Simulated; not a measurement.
## SnSe2 (model cell, started as rutile), mode at Γ of 57.9i cm⁻¹, pattern of space group no. 31: energy from the parent against largest atomic shift, fitted and tested on a withheld row

System: SnSe2 (model cell, started as rutile), mode at Γ of 57.9i cm⁻¹, pattern of space group no. 31, 2 Sn and 4 Se in the cell. Cell as run: a = 6.484, b = 6.484, c = 3.970 Å, angles 90.0, 90.0, 90.0°, 6 atoms. From the study “SnSe2 (model cell, started as rutile): following an unstable mode”.

Method: DFT r2SCAN, scalar-relativistic, plane waves, PAW. Settings shared by all rows: cutoff 500 eV. Each path keeps the symmetry of its pattern, so a lower phase may lie along a pattern not tried. Spin-orbit coupling is left out, which can matter for the heavy elements here. The starting cell was built on a prototype and not taken from a measurement, so the phase need not exist.

Computed values, one withheld:

| largest atomic shift (Å) | energy from the parent (meV/atom) |
| --- | --- |
| 0 | 0.00 |
| 0.04 | -0.84 |
| 0.08 | ? |
| 0.14 | -9.06 |
| 0.22 | -17.92 |
| 0.32 | -21.92 |
| 0.45 | 4.86 |

Choose a law, fit it, and give the withheld energy from the parent (largest atomic shift = 0.08 Å).

**Law.** Measured from the parent, where it is zero, the energy is expanded in even powers of the amplitude, as for a mode whose two signs are alike. In symbols, E = c2 u² + c4 u⁴ + c6 u⁶, with energy from the parent in meV/atom.

**Fit.** Least squares on 5 rows gives c2 = -527.166, c4 = 3401.57 and c6 = -3356.87.

| largest atomic shift (Å) | computed | fit | computed − fit |
| --- | --- | --- | --- |
| 0.04 | -0.84 | -0.835 | -0.005 |
| 0.14 | -9.06 | -9.051 | -0.009 |
| 0.22 | -17.92 | -17.927 | 0.007 |
| 0.32 | -21.92 | -21.918 | -0.002 |
| 0.45 | 4.86 | 4.860 | 0.000 |

The quadratic term is negative, so the parent is unstable along this mode; the fit's minimum lies at u = 0.299 Å, 22.3 meV/atom down.

**Prediction.** At largest atomic shift = 0.08 Å the law predicts -3.235 meV/atom. The computed value is -3.24 meV/atom, within one unit of its last digit of the prediction. The row lies between fitted rows, so this is an interpolation. The miss is of the size of the rounding of the printed values.

Measured cost of this study's runs, whether or not they are used above (r2SCAN, SnSe2, 6 atoms, cutoff 500 eV), all on 8 threads of Arm Neoverse V2, shared host:

| run | k-mesh | runs | wall time |
| --- | --- | --- | --- |
| SCF | 4×4×4 | 1 | 3.2 s |
| cell relaxation | 6×6×8 | 1 | 57 s |
| cell relaxation | 6×6×10 | 1 | 15 s |
| cell relaxation | 6×6×12 | 1 | 40 s |
| DFPT phonons | 6×6×12 | 1 | 9.6 min |
| SCF | 6×6×12 | 7 | 8.4 to 24 s each |

[Hosts, paths, dates, database ids (printed as entryN), source tags and the programs' standing remarks are cut or masked in the printed files.]
